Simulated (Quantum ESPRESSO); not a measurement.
# Dipole at the next field: 1T-PbCl2, 1 layer

Method. Quantum ESPRESSO 7.5, PBE, SG15 norm-conserving; sawtooth field along the normal with dipole correction, ions clamped, threshold 1e-9 Ry; cell area 16.671 Å².

| field (V/Å) | dipole (e Å a cell) |
| --- | --- |
| 0 | 0.00002 |
| 0.1 | 0.03639 |
| 0.2 | 0.07283 |

One more run was made and is withheld. What is the dipole at 0.4 V/Å, and what electrostatic thickness 4πα/A follows from the rows?

**Worked estimate.** The slope is (0.07283 − (0.00002))/0.2 = 0.3640 e Å²/V, so 4πα/A = 180.95 × 0.3640/16.671 = 3.95 Å. Linear response gives p = 0.00002 + 0.3640 × (0.4) = 0.14564 e Å; a parabola through the three rows gives 0.14592.

**The withheld run.** p = 0.14572 e Å. The line misses by 0.1 % of the induced dipole and the parabola by 0.1 %. The response is linear over this range.

Caveats: Electrons alone respond; local and semilocal functionals tend to overscreen.

Measured cost of this study's runs, whether or not they are used above (Quantum ESPRESSO's pw.x, SCF, PBE, PbCl2, 3 atoms, k-mesh 12×12×1, cutoff 60 Ry): 4 runs, 2.2 to 2.6 min each, on 4 MPI ranks of Arm Neoverse V2, shared host.
